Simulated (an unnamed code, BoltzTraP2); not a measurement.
# Strain and the band edges of KLuTe2 (invented, CuAu-ordered zincblende type)

Wanted: volume and shear deformation potentials of KLuTe2 (invented, CuAu-ordered zincblende type), with elastic constants from the same runs. The cell was relaxed beforehand at this level; its volume lies 16.5 % under that of the starting entry.

Method: DFT PBE, scalar-relativistic, plane waves, PAW, in the unnamed code.

## 1. The starting structure

The structure is tetragonal, space group P-4m2 (No. 115). The conventional cell has a = 4.775 Å, b = 4.775 Å, c = 8.314 Å, α = 90.00°, β = 90.00°, γ = 90.00°. Nearest to K lie 4 Te at 3.45 Å. Nearest to Lu lie 4 Te at 2.91 Å. Nearest to Te lie 2 Lu at 2.91 Å and 2 K at 3.45 Å. Farther neighbours and most contacts between anions are not listed.

## 2. Tighter thresholds

The runs that follow take small differences, which need a base closer to rest than an ordinary relaxation gives.

input.yaml reads:

```yaml
crystal:
  lattice:
    - [4.7745672131, 0.0, 0.0]
    - [0.0, 4.7745672131, 0.0]
    - [0.0, 0.0, 8.3138778861]
  atoms:
    - { symbol: K, position: [0.0, 0.0, 0.0] }
    - { symbol: Lu, position: [0.5, 0.5, 0.5] }
    - { symbol: Te, position: [0.0, 0.5, 0.2998199228] }
    - { symbol: Te, position: [0.5, 0.0, 0.7001800772] }
kpoints:
  mp_grid: { grid: [6, 6, 4] }
hamiltonian:
  xc: pbe
scf:
  occupations: { method: fixed }
output:
  forces: true
  stress: true
  eigenvalues: true
relax:
  adjacent_minimum: "off"
  f_tol: 0.001
  max_steps: 60
  cell: { stress_tol: 0.01 }
```

Run with:

```console
> dft run input.yaml --threads 2 --pin off --max-ram 5120MiB --backend cpu --events-out ev --progress --plain --runs-dir out
```

Numbers of over 12 decimals in the logs are rounded to 6 here.

Output:

```text
Engine: dft, x86_64-unknown-linux-gnu
Pseudopotentials: kind: paw
Pseudopotential: K, paw, valence charge 9, recommended cutoff 420 eV (normal), K.paw
Pseudopotential: Lu, paw, valence charge 25, recommended cutoff 420 eV (normal), Lu.paw
Pseudopotential: Te, paw, valence charge 16, recommended cutoff 420 eV (normal), Te.paw
Functional definition: PBE
  parameter kappa = 0.804
[...]
F+E_penalty+E_count = -30234.48165922 eV   max|allowed force component| = 1.167e-4 eV/Å   (the final SCF, on the basis selected at the relaxed cell)
  cell:  # Å, volume = 189.4547 Å³
    - [4.773394, 0.0, 0]
    - [0.0, 4.773394, 0.0]
    - [0, 0.0, 8.314780]
  atoms:
    - { symbol: K, position: [0, 0.0, 0] }
    - { symbol: Lu, position: [0.500000, 0.500000, 0.5] }
    - { symbol: Te, position: [0, 0.500000, 0.299805] }
    - { symbol: Te, position: [0.500000, 0.0, 0.700195] }
[key lines of the parts left out:]
SCF converged after 6 iterations
Free energy (F): -30234.481659 eV
Fermi energy:    3.874538 eV
P = ⅓ Tr σ = 0.0007 GPa (0.007 kbar)
```

It took 22 s on 2 threads of Intel Xeon 6975P-C (Granite Rapids), shared host; peak memory 0.6 GiB.

Little changed from the start: no atom moved by 0.005 Å and no cell edge by 0.1 %.

Numbers from this step:

| Item | Value |
| --- | --- |
| free energy | -30234.4817 eV |
| pressure | 7.02e-4 GPa |
| energy per atom | -7558.6204 eV |
| volume per atom | 47.36 Å³ |
| VBM k | 0, 0, 0 |
| CBM k | 0, 0, 0 |
| gap on the ground-state mesh | 2.305 eV |
| direct gap on the ground-state mesh | 2.305 eV |

## 3. Curvature at the band edges

Central differences along 13 directions give the curvature at each extremum. Two step lengths are used, which the caption names.

input.yaml reads:

```yaml
crystal:
  lattice:
    - [4.7733939118, 0.0, 0.0]
    - [0.0, 4.7733939118, 0.0]
    - [0.0, 0.0, 8.3147803836]
  atoms:
    - { symbol: K, position: [0.0, 0.0, 0.0] }
    - { symbol: Lu, position: [0.5, 0.5, 0.5] }
    - { symbol: Te, position: [0.0, 0.5, 0.2998050273] }
    - { symbol: Te, position: [0.5, 0.0, 0.7001949727] }
kpoints:
  mp_grid: { grid: [6, 6, 4] }
hamiltonian:
  xc: pbe
scf:
  occupations: { method: gaussian, width: 0.01 }
  n_extra_bands: 10
output:
  eigenvalues: true
  eigenstates:
    kpoints:
      - [0.0, 0.0, 0.0]
      - [0.006077674, 0.0, 0.0]
      - [0.0, 0.006077674, 0.0]
      - [0.0, 0.0, 0.010586707]
      - [0.004297564, 0.004297564, 0.0]
      - [0.004297564, -0.004297564, 0.0]
      - [0.004297564, 0.0, 0.007485932]
      - [0.004297564, 0.0, -0.007485932]
      [... 151 more points cut here ...]
checkpoint:
  read: start.run
  write: ck
  compress: false
  write_wavefunctions: false
  write_every: 100000
```

Output:

```text
Warning: checkpoint.read: basis.xc_grid differs: saved 2, current 1 (points along each axis for each point of the dense box; where the key is left out runs that use forces, runs that use the stress, dielectric runs by a finite field, finite-displacement phonons, runs of phonons.displacement_patterns under a GGA or a meta-GGA, phonons by method: dfpt, dielectric runs by the response, runs on support functions, runs on [...]
[...]
--- Band table (eV; the first three rows and the last of 30) ---
  k-point 0: bands = [... 29 lower, 2.8104, 2.8600, 3.8745, 3.8745, 6.1796, 6.7779, 6.9888, 7.3712, ... 6 higher]
  k-point 1: bands = [... 29 lower, 2.8118, 2.8118, 3.8701, 3.8701, 6.2661, 6.8801, 7.2567, 7.3723, ... 6 higher]
  k-point 2: bands = [... 29 lower, 2.8133, 2.8133, 3.8657, 3.8657, 6.3321, 6.9799, 7.3734, 7.8501, ... 6 higher]
  k-point 29: bands = [... 29 lower, 2.5644, 3.1982, 3.1982, 3.3353, 6.2778, 6.2778, 7.1873, 7.3867, ... 6 higher]
[key lines of the parts left out:]
SCF converged after 2 iterations
Free energy (F): -30234.481696 eV
Fermi energy:    5.027113 eV
```

It took 25 s on 2 threads; peak memory 0.91 GiB; 50 s of CPU time.

Numbers from this step:

```
gap                             : 2.305 eV
least direct gap at the extrema : 2.305 eV
```

Principal masses from central differences at 0.008 and 0.03 1/Å; none where several bands meet, where no mass tensor could be fitted or where the gap at the point is too small for a parabola. Band extrema:

```csv
band,point,k1,k2,k3,valleys in the zone,degeneracy,E - E_VBM (eV),direct gap there (eV),m1 (m_e),m2 (m_e),m3 (m_e),DOS mass of one valley (m_e),conductivity mass (m_e),non-parabolicity (1/eV)
conduction,Γ,0,0,0,1,1,2.305,2.305,0.346,0.346,1.09,0.508,0.448,-
conduction,M,-0.5,-0.5,0,1,2,2.368,2.643,-,-,-,-,-,-
valence,Γ,0,0,0,1,2,0,2.305,-,-,-,-,-,-
```

The refined gap is 2.305 eV, within a few meV of the value on the ground-state mesh. Spin–orbit coupling is left out, and with these heavy atoms it can move the edges and change the masses.

## 4. Strained cell: uniform, +0.5 %

Uniform scaling of the cell gives the volume potentials and the stiffness against it.

The cell differs from the one that the last finished run ended in (a 4.773 → 4.797 Å, b 4.773 → 4.797 Å, c 8.315 → 8.356 Å).

input.yaml reads:

```yaml
crystal:
  lattice:
    - [4.7972608814, 0.0, 0.0]
    - [0.0, 4.7972608814, 0.0]
    - [0.0, 0.0, 8.3563542855]
  atoms:
    - { symbol: K, position: [0.0, 0.0, 0.0] }
    - { symbol: Lu, position: [0.5, 0.5, 0.5] }
    - { symbol: Te, position: [0.0, 0.5, 0.2998050273] }
    - { symbol: Te, position: [0.5, 0.0, 0.7001949727] }
kpoints:
  mp_grid: { grid: [6, 6, 4] }
hamiltonian:
  xc: pbe
scf:
  occupations: { method: gaussian, width: 0.01 }
  n_extra_bands: 8
output:
  forces: true
  stress: true
  eigenvalues: true
  eigenstates: { kpoints: [[0.0, 0.0, 0.0], [0.5, 0.5, 0.0], [0.0, 0.0, 0.0]] }
  write_potential: true
  volumetric_format: npy
relax:
  adjacent_minimum: "off"
  f_tol: 0.002
  max_steps: 30
```

Output:

```text
[...]
k-point 29: bands = [... 29 lower, 2.4557, 3.0880, 3.0880, 3.2419, 6.1670, 6.1670, 7.0402, 7.2471, ... 4 higher]
--- Relaxed structure (4 steps of the walk, 4 accepted, 0 SCFs on fresh bases) ---
  F+E_penalty+E_count = -30234.47922365 eV   max|allowed force component| = 3.578e-5 eV/Å
  atoms:
    - { symbol: K, position: [0, 0.0, 0] }
    - { symbol: Lu, position: [0.500000, 0.500000, 0.5] }
    - { symbol: Te, position: [0, 0.500000, 0.301225] }
    - { symbol: Te, position: [0.500000, 0.0, 0.698775] }
[key lines of the parts left out:]
SCF converged after 4 iterations
Free energy (F): -30234.479224 eV
Fermi energy:    4.891628 eV
P = ⅓ Tr σ = -0.2689 GPa (-2.689 kbar)
```

It took 21 s on 2 threads; peak memory 0.62 GiB.

Step by step:

```csv
step,energy less that of the first step (eV),largest force component (eV/Å)
1,0.0000,0.0635
2,-0.0007,0.0143
3,-0.0008,0.0000
4,-0.0008,0.0000
```

Forces are held to the 8 operations that the run works with; a distortion that breaks them can't arise in this run.

The atoms that moved most (Å):

```csv
atom,dx,dy,dz,length
Te4,0.000,0.000,-0.012,0.012
Te3,0.000,0.000,0.012,0.012
```

The relaxed structure:

```xyz
4
Lattice="4.7973 0.0000 0.0000 0.0000 4.7973 0.0000 0.0000 0.0000 8.3564" Properties=species:S:1:pos:R:3 pbc="T T T"
K     0.0000    0.0000    0.0000
Lu    2.3986    2.3986    4.1782
Te    0.0000    2.3986    2.5171
Te    2.3986    0.0000    5.8392
```

From the run's Fermi level; bands 1 to 33 are filled. Levels at the listed points:

```csv
k1,k2,k3,band 31 (eV),band 32 (eV),band 33 (eV),band 34 (eV),band 35 (eV),band 36 (eV)
0,0,0,-2.14,-1.134,-1.134,1.134,1.759,2
0.5,0.5,0,-1.8,-1.8,-1.397,1.239,1.239,1.93
0,0,0,-2.14,-1.134,-1.134,1.134,1.759,2
```

The pressure is -0.27 GPa.

## 5. Strained cell: uniform, -0.5 %

The opposite sign, so that central differences cancel the even orders.

The cell differs from the one that the last finished run ended in (a 4.797 → 4.750 Å, b 4.797 → 4.750 Å, c 8.356 → 8.273 Å).

input.yaml, as its differences from that of step 4:

```diff
@@ -2,5 +2,5 @@
   lattice:
-    - [4.7972608814, 0.0, 0.0]
-    - [0.0, 4.7972608814, 0.0]
-    - [0.0, 0.0, 8.3563542855]
+    - [4.7495269423, 0.0, 0.0]
+    - [0.0, 4.7495269423, 0.0]
+    - [0.0, 0.0, 8.2732064817]
   atoms:
```

Output:

```text
[...]
Crystal: 4 atoms, lattice volume = 186.627 Å³
Basis set: ecut = 420 eV, 3619 PW (Γ), exchange–correlation on 64×64×120 points (8 copies of the dense FFT grid, shifted against one another)
Bands: 41, of which v1, the nominal top of the filled ones, is band 33 counted from 1 (32 counted from 0)
Symmetry: 8 space group operations
[...]
k-point 29: bands = [... 29 lower, 2.6753, 3.3114, 3.3114, 3.4312, 6.3908, 6.3908, 7.3380, 7.5293, ... 4 higher]
--- Relaxed structure (4 steps of the walk, 4 accepted, 0 SCFs on fresh bases) ---
  F+E_penalty+E_count = -30234.47912328 eV   max|allowed force component| = 4.569e-5 eV/Å
  atoms:
    - { symbol: K, position: [0, 0.0, 0] }
    - { symbol: Lu, position: [0.500000, 0.500000, 0.5] }
    - { symbol: Te, position: [0, 0.500000, 0.298401] }
    - { symbol: Te, position: [0.500000, 0.0, 0.701599] }
[key lines of the parts left out:]
SCF converged after 3 iterations
Free energy (F): -30234.479123 eV
Fermi energy:    5.165511 eV
P = ⅓ Tr σ = 0.2902 GPa (2.902 kbar)
```

It took 21 s on 2 threads; peak memory 0.6 GiB.

The steps of the relaxation:

```csv
step,energy less that of the first step (eV),largest force component (eV/Å)
1,0.0000,0.0666
2,-0.0007,0.0203
3,-0.0008,0.0001
4,-0.0008,0.0000
```

The run keeps the 8 symmetry operations that it works with, so distortions that break them were not tested.

The atoms that moved most (Å):

```csv
atom,dx,dy,dz,length
Te4,0.000,0.000,0.012,0.012
Te3,0.000,0.000,-0.012,0.012
```

The relaxed structure:

```xyz
4
Lattice="4.7495 0.0000 0.0000 0.0000 4.7495 0.0000 0.0000 0.0000 8.2732" Properties=species:S:1:pos:R:3 pbc="T T T"
K     0.0000    0.0000    0.0000
Lu    2.3748    2.3748    4.1366
Te    0.0000    2.3748    2.4687
Te    2.3748    0.0000    5.8045
```

From the run's Fermi level; bands 1 to 33 are filled. Levels at the listed points:

```csv
k1,k2,k3,band 31 (eV),band 32 (eV),band 33 (eV),band 34 (eV),band 35 (eV),band 36 (eV)
0,0,0,-2.194,-1.171,-1.171,1.171,1.742,1.922
0.5,0.5,0,-1.851,-1.851,-1.459,1.191,1.191,1.938
0,0,0,-2.194,-1.171,-1.171,1.171,1.742,1.922
```

The pressure is 0.29 GPa.

From the first step to the last the energy fell by 0.001 eV, and the largest move was 0.012 Å (Te4 and 1 other atom alike).

## 6. Strained cell: along x, +0.5 %

A stretch along x gives the potentials and stresses for that axis.

The cell differs from the one that the last finished run ended in (a 4.750 → 4.797 Å, b 4.750 → 4.773 Å, c 8.273 → 8.315 Å).

input.yaml, as its differences from that of step 5:

```diff
@@ -2,5 +2,5 @@
   lattice:
-    - [4.7495269423, 0.0, 0.0]
-    - [0.0, 4.7495269423, 0.0]
-    - [0.0, 0.0, 8.2732064817]
+    - [4.7972608814, 0.0, 0.0]
+    - [0.0, 4.7733939118, 0.0]
+    - [0.0, 0.0, 8.3147803836]
   atoms:
```

Output:

```text
[...]
Crystal: 4 atoms, lattice volume = 190.402 Å³
Basis set: ecut = 420 eV, 3669 PW (Γ), exchange–correlation on 72×64×120 points (8 copies of the dense FFT grid, shifted against one another)
Bands: 41, of which v1, the nominal top of the filled ones, is band 33 counted from 1 (32 counted from 0)
Symmetry: 4 space group operations
[...]
--- Relaxed structure (4 steps of the walk, 4 accepted, 0 SCFs on fresh bases) ---
  F+E_penalty+E_count = -30234.48125110 eV   max|allowed force component| = 9.331e-4 eV/Å
  atoms:
    - { symbol: K, position: [0.0, 0.0, -0.000282585] }
    - { symbol: Lu, position: [0.5, 0.500000, 0.499558] }
    - { symbol: Te, position: [0.0, 0.500000, 0.300671] }
    - { symbol: Te, position: [0.5, 0.0, 0.700054] }
[key lines of the parts left out:]
SCF converged after 6 iterations
Free energy (F): -30234.481251 eV
Fermi energy:    4.984690 eV
P = ⅓ Tr σ = -0.0857 GPa (-0.857 kbar)
```

The job ended after 35 s (2 threads; peak memory 0.69 GiB; 69 s of CPU time).

Relaxation path:

```csv
step,energy less that of the first step (eV),largest force component (eV/Å)
1,0.0000,0.0535
2,-0.0001,0.0490
3,-0.0003,0.0026
4,-0.0003,0.0009
```

The run keeps the 4 symmetry operations that it works with, so distortions that break them were not tested.

Final coordinates:

```cif
data_structure
_symmetry_space_group_name_H-M 'P 1'
_symmetry_Int_Tables_number 1
_cell_length_a 4.7973
_cell_length_b 4.7734
_cell_length_c 8.3148
_cell_angle_alpha 90.000
_cell_angle_beta 90.000
_cell_angle_gamma 90.000
_cell_volume 190.40
loop_
_atom_site_label
_atom_site_type_symbol
_atom_site_fract_x
_atom_site_fract_y
_atom_site_fract_z
_atom_site_occupancy
K1 K 0.00000 0.00000 0.99972 1
Lu2 Lu 0.50000 0.50000 0.49956 1
Te3 Te 0.00000 0.50000 0.30067 1
Te4 Te 0.50000 0.00000 0.70005 1
```

From the run's Fermi level; bands 1 to 33 are filled. Levels at the listed points:

```csv
k1,k2,k3,band 31 (eV),band 32 (eV),band 33 (eV),band 34 (eV),band 35 (eV),band 36 (eV)
0,0,0,-2.161,-1.17,-1.139,1.139,1.757,1.974
0.5,0.5,0,-1.826,-1.812,-1.418,1.212,1.224,1.923
0,0,0,-2.161,-1.17,-1.139,1.139,1.757,1.974
```

First to last step the energy falls by 0.000 eV; the largest move, 0.007 Å, is that of Te3.

## 7. Strained cell: along x, -0.5 %

The same strain reversed: the difference of the two runs gives the linear term.

The cell differs from the one that the last finished run ended in (a 4.797 → 4.750 Å).

input.yaml, as its differences from that of step 6:

```diff
@@ -2,3 +2,3 @@
   lattice:
-    - [4.7972608814, 0.0, 0.0]
+    - [4.7495269423, 0.0, 0.0]
     - [0.0, 4.7733939118, 0.0]
```

Output:

```text
[...]
Crystal: 4 atoms, lattice volume = 188.507 Å³
Basis set: ecut = 420 eV, 3635 PW (Γ), exchange–correlation on 64×64×120 points (8 copies of the dense FFT grid, shifted against one another)
Bands: 41, of which v1, the nominal top of the filled ones, is band 33 counted from 1 (32 counted from 0)
Symmetry: 4 space group operations
[...]
k-point 47: bands = [... 29 lower, 2.6037, 3.2275, 3.2420, 3.3662, 6.3108, 6.3223, 7.2434, 7.4415, ... 4 higher]
--- Relaxed structure (5 steps of the walk, 5 accepted, 0 SCFs on fresh bases) ---
  F+E_penalty+E_count = -30234.48125095 eV   max|allowed force component| = 8.317e-4 eV/Å
  atoms:
    - { symbol: K, position: [0.0, 0.0, 0.000294037] }
    - { symbol: Lu, position: [0.5, 0.5, 0.500439] }
    - { symbol: Te, position: [0.0, 0.5, 0.298935] }
    - { symbol: Te, position: [0.5, 0.0, 0.700332] }
[key lines of the parts left out:]
SCF converged after 4 iterations
Free energy (F): -30234.481251 eV
Fermi energy:    5.085336 eV
P = ⅓ Tr σ = 0.0883 GPa (0.883 kbar)
```

Elapsed: 46 s, on 2 threads; peak memory 0.67 GiB.

Step by step:

```csv
step,energy less that of the first step (eV),largest force component (eV/Å)
1,0.0000,0.0558
2,-0.0001,0.0528
3,-0.0003,0.0025
4,-0.0003,0.0026
5,-0.0003,0.0008
```

The run keeps the 4 symmetry operations that it works with, so distortions that break them were not tested.

The relaxed structure:

```
K Lu Te
1.0
     4.74953    0.00000    0.00000
     0.00000    4.77339    0.00000
     0.00000    0.00000    8.31478
K Lu Te
1 1 2
Direct
  0.00000 0.00000 0.00029
  0.50000 0.50000 0.50044
  0.00000 0.50000 0.29894
  0.50000 0.00000 0.70033
```

From the run's Fermi level; bands 1 to 33 are filled. Levels at the listed points:

```csv
k1,k2,k3,band 31 (eV),band 32 (eV),band 33 (eV),band 34 (eV),band 35 (eV),band 36 (eV)
0,0,0,-2.189,-1.181,-1.15,1.15,1.728,1.935
0.5,0.5,0,-1.855,-1.84,-1.453,1.191,1.203,1.93
0,0,0,-2.189,-1.181,-1.15,1.15,1.728,1.935
```

First to last step the energy falls by 0.000 eV; the largest move, 0.007 Å, is that of Te3.

[end of part 1 of 2]

[Launcher and loader lines and one remark on files are left out of these logs.]

[Logs are printed without paths, hosts, clocks, repeated set-up lines and the standing remarks that a program may print on its own settings, such as how far it seeks lower states.]

[Hosts, paths, dates, database ids (printed as entryN), source tags and the programs' standing remarks are cut or masked in the printed files.]
